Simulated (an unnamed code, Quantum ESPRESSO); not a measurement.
# KNaF2 (invented, alpha-NaFeO2 type): band edges in two programs, part 2 of 6

Wanted: the same band-edge quantities of KNaF2 (invented, alpha-NaFeO2 type) from two programs at one cell.

Quantum ESPRESSO 7.5 and the unnamed code; DFT PBEsol, scalar-relativistic, plane waves, GBRV ultrasoft pseudopotentials (the session's first sound run).

So far, gap on the ground-state mesh (eV): step 2 (ground state, Quantum ESPRESSO) 6.07.

### Step 3. Bands over the whole zone, Quantum ESPRESSO

A mesh of 12×12×12 points at fixed density shows where the extrema lie and feeds the interpolation.

File nscf.in:

```
 &control
  verbosity = 'high'
    calculation='nscf',
    prefix='x',
    outdir='./tmp',
    pseudo_dir='./pseudo',
 /
 &system
  nbnd = 26
    ibrav=0,
    nat=4,
    ntyp=3,
    ecutwfc=45.0,
    ecutrho=270.0,
    occupations='fixed',
 /
 &electrons
  diago_full_acc = .true.
  diago_thr_init = 1.0d-9
    conv_thr=1.0d-12,
    mixing_beta=0.7,
    electron_maxstep=100,
 /
ATOMIC_SPECIES
 Na     22.9898  Na.upf
 K      39.0983  K.upf
 F      18.9984  F.upf
CELL_PARAMETERS angstrom
     1.750965022    1.010920127    5.801331318
    -1.750965022    1.010920127    5.801331318
     0.000000000   -2.021840254    5.801331318
ATOMIC_POSITIONS crystal
 Na     0.000000000   0.000000000   0.000000000
 K      0.500000000   0.500000000   0.500000000
 F      0.259784752   0.259784752   0.259784752
 F      0.740215248   0.740215248   0.740215248
K_POINTS automatic
 12 12 12 0 0 0
```

Launch:

```
OMP_NUM_THREADS=1 mpirun -n 4 pw.x -nk 4 -in nscf.in > nscf.out
```

Log:

```text
[banner, memory and clock lines left out]
Program PWSCF v.7.5

     Atomic positions and unit cell read from directory:
     ./tmp/x.save/

     Message from routine setup:
     using ibrav=0 with symmetry is DISCOURAGED, use correct ibrav instead

     G-vector sticks info

     bravais-lattice index     =            0
     lattice parameter (alat)  =      11.6096  a.u.
     unit-cell volume          =     415.7860 (a.u.)^3
     number of atoms/cell      =            4
     number of atomic types    =            3
     number of electrons       =        32.00
     number of Kohn-Sham states=           26
     kinetic-energy cutoff     =      45.0000  Ry
     charge density cutoff     =     270.0000  Ry
     Exchange-correlation= SLA  PW   PSX  PSC
                           (   1   4  10   8   0   0   0)

     celldm(1)=  11.609639  celldm(2)=   0.000000  celldm(3)=   0.000000
     celldm(4)=   0.000000  celldm(5)=   0.000000  celldm(6)=   0.000000

     crystal axes: (cart. coord. in units of alat)
               a(1) = (   0.285008   0.164550   0.944295 )
               a(2) = (  -0.285008   0.164550   0.944295 )
               a(3) = (   0.000000  -0.329099   0.944295 )

     reciprocal axes: (cart. coord. in units 2 pi/alat)
               b(1) = (  1.754334  1.012865  0.352997 )
               b(2) = ( -1.754334  1.012865  0.352997 )
               b(3) = (  0.000000 -2.025731  0.352997 )

     PseudoPot. # 1 for Na read from file:
     ./pseudo/Na.upf
     Pseudo is Ultrasoft, Zval =  9.0
     Using radial grid of  819 points,  5 beta functions with:
                l(1) =   0
                l(2) =   0
                l(3) =   1
                l(4) =   1
                l(5) =   2
     Q(r) pseudized with  8 coefficients,  rinner =    1.250   1.250   1.250
                                                       1.250   1.250

     PseudoPot. # 2 for K  read from file:
     ./pseudo/K.upf
     Pseudo is Ultrasoft + core correction, Zval =  9.0
     Using radial grid of  841 points,  6 beta functions with:
                l(1) =   0
                l(2) =   0
                l(3) =   1
                l(4) =   1
                l(5) =   2
                l(6) =   2
     Q(r) pseudized with  6 coefficients,  rinner =    1.500   1.500   1.500
                                                       1.500   1.500

     PseudoPot. # 3 for F  read from file:
     ./pseudo/F.upf
     Pseudo is Ultrasoft, Zval =  7.0
     Using radial grid of  799 points,  4 beta functions with:
                l(1) =   0
                l(2) =   0
                l(3) =   1
                l(4) =   1
     Q(r) pseudized with  8 coefficients,  rinner =    0.950   0.950   0.950

     atomic species   valence    mass     pseudopotential
     Na                9.00    22.98980     Na( 1.00)
     K                 9.00    39.09830     K ( 1.00)
     F                 7.00    18.99840     F ( 1.00)

     12 Sym. Ops., with inversion, found

   Cartesian axes

     site n.     atom                  positions (alat units)
         1        Na     tau(   1) = (   0.0000000   0.0000000   0.0000000  )
         2        K      tau(   2) = (   0.0000000   0.0000000   1.4164430  )
         3        F      tau(   3) = (   0.0000000   0.0000000   0.7359406  )
         4        F      tau(   4) = (  -0.0000000  -0.0000000   2.0969454  )

   Crystallographic axes

     site n.     atom                  positions (cryst. coord.)
         1        Na     tau(   1) = (  0.0000000  0.0000000  0.0000000  )
         2        K      tau(   2) = (  0.5000000  0.5000000  0.5000000  )
         3        F      tau(   3) = (  0.2597848  0.2597848  0.2597848  )
         4        F      tau(   4) = (  0.7402152  0.7402152  0.7402152  )

     number of k points=   189
                       cart. coord. in units 2pi/alat
        k(    1) = (   0.0000000   0.0000000   0.0000000), wk =   0.0011574
        k(    2) = (   0.0000000  -0.1688109   0.0294164), wk =   0.0069444
        k(    3) = (   0.0000000  -0.3376218   0.0588328), wk =   0.0069444
        k(    4) = (   0.0000000  -0.5064327   0.0882492), wk =   0.0069444
        k(    5) = (   0.0000000  -0.6752436   0.1176656), wk =   0.0069444
        k(    6) = (   0.0000000  -0.8440545   0.1470820), wk =   0.0069444
        [...]

                       cryst. coord.
        k(    1) = (   0.0000000   0.0000000   0.0000000), wk =   0.0011574
        k(    2) = (   0.0000000   0.0000000   0.0833333), wk =   0.0069444
        k(    3) = (   0.0000000   0.0000000   0.1666667), wk =   0.0069444
        k(    4) = (  -0.0000000  -0.0000000   0.2500000), wk =   0.0069444
        k(    5) = (   0.0000000   0.0000000   0.3333333), wk =   0.0069444
        k(    6) = (  -0.0000000  -0.0000000   0.4166667), wk =   0.0069444
        [...]

     Dense  grid:    31101 G-vectors     FFT dimensions: (  64,  64,  64)

     Smooth grid:    16949 G-vectors     FFT dimensions: (  50,  50,  50)

     The potential is recalculated from file :
     ./tmp/x.save/charge-density

     Starting wfcs are   21 randomized atomic wfcs +    5 random wfcs

     Band Structure Calculation
     Davidson diagonalization with overlap

     Computing kpt #:     1  of    48 on this pool

     Computing kpt #:     2  of    48 on this pool

     Computing kpt #:     3  of    48 on this pool

     Computing kpt #:     4  of    48 on this pool

     Computing kpt #:     5  of    48 on this pool

     Computing kpt #:     6  of    48 on this pool

     Computing kpt #:     7  of    48 on this pool

     Computing kpt #:     8  of    48 on this pool

     Computing kpt #:     9  of    48 on this pool

     Computing kpt #:    10  of    48 on this pool

     Computing kpt #:    11  of    48 on this pool

     Computing kpt #:    12  of    48 on this pool

     Computing kpt #:    13  of    48 on this pool

     Computing kpt #:    14  of    48 on this pool

     Computing kpt #:    15  of    48 on this pool

     Computing kpt #:    16  of    48 on this pool

[...]
Computing kpt #:    41  of    48 on this pool

     Computing kpt #:    42  of    48 on this pool

     Computing kpt #:    43  of    48 on this pool

     Computing kpt #:    44  of    48 on this pool

     Computing kpt #:    45  of    48 on this pool

     Computing kpt #:    46  of    48 on this pool

     Computing kpt #:    47  of    48 on this pool

     Computing kpt #:    48  of    48 on this pool

     ethr =  1.00E-09,  avg # of iterations = 45.3

     End of band structure calculation

          k = 0.0000 0.0000 0.0000 (  2111 PWs)   bands (ev):

   -45.6613 -24.5947 -18.0724 -17.7152 -17.7152 -17.4389 -17.1300  -7.9790
    -7.8169  -7.8169   0.1666   0.9915   0.9915   1.3054   1.3054   1.3567
     7.4231  10.6285  11.8059  12.7999  12.7999  14.6743  14.6743  15.6348
    19.9243  20.1520

          k = 0.0000-0.1688 0.0294 (  2097 PWs)   bands (ev):

   -45.6611 -24.5859 -18.0590 -17.7604 -17.7162 -17.3963 -17.1386  -7.9841
    -7.8660  -7.8300   0.2134   0.9742   0.9871   1.2154   1.2948   1.3336
     7.6360  10.7147  11.6859  12.8357  12.9351  14.6873  14.6900  15.6776
    19.1782  19.6980

          k = 0.0000-0.3376 0.0588 (  2108 PWs)   bands (ev):

   -45.6604 -24.5619 -18.0236 -17.8453 -17.7190 -17.3166 -17.1631  -8.0142
    -7.9809  -7.8656   0.3196   0.9288   0.9724   1.0053   1.2685   1.2744
     8.2116  10.8521  11.5172  12.9303  13.3243  14.7107  14.7245  15.8251
    17.9053  19.1653

          k = 0.0000-0.5064 0.0882 (  2121 PWs)   bands (ev):

   -45.6595 -24.5288 -17.9938 -17.9035 -17.7227 -17.2689 -17.1750  -8.1773
    -8.0086  -7.9137   0.3876   0.7980   0.8905   0.9458   1.2013   1.2392
     9.0153  10.6527  11.8017  13.0646  13.9071  14.6473  14.7990  16.0929
    16.8634  18.6939

     [... levels at further points cut ...]
          k =-0.0000 0.0000-0.5295 (  2124 PWs)   bands (ev):

   -45.6613 -24.5947 -18.0377 -17.7153 -17.7153 -17.5366 -17.0671  -7.9753
    -7.8174  -7.8174   0.5192   0.8628   1.1405   1.1405   1.1529   1.1529
     8.9249   9.1778  11.1829  12.8545  12.8545  14.6199  14.6199  15.8866
    19.7993  19.7993

     highest occupied, lowest unoccupied level (ev):     1.3567    7.4231

     XML data file, pseudopotentials, collected wavefunctions
```

This step gave:

| Property | Result |
| --- | --- |
| gap on the band mesh | 6.066 eV |

[end of part 2 of 6]

[Launcher and loader lines and one remark on files are left out of these logs.]

[Logs are printed without paths, hosts, clocks, repeated set-up lines and the standing remarks that a program may print on its own settings, such as how far it seeks lower states.]

[Hosts, paths, dates, database ids (printed as entryN), source tags and the programs' standing remarks are cut or masked in the printed files.]
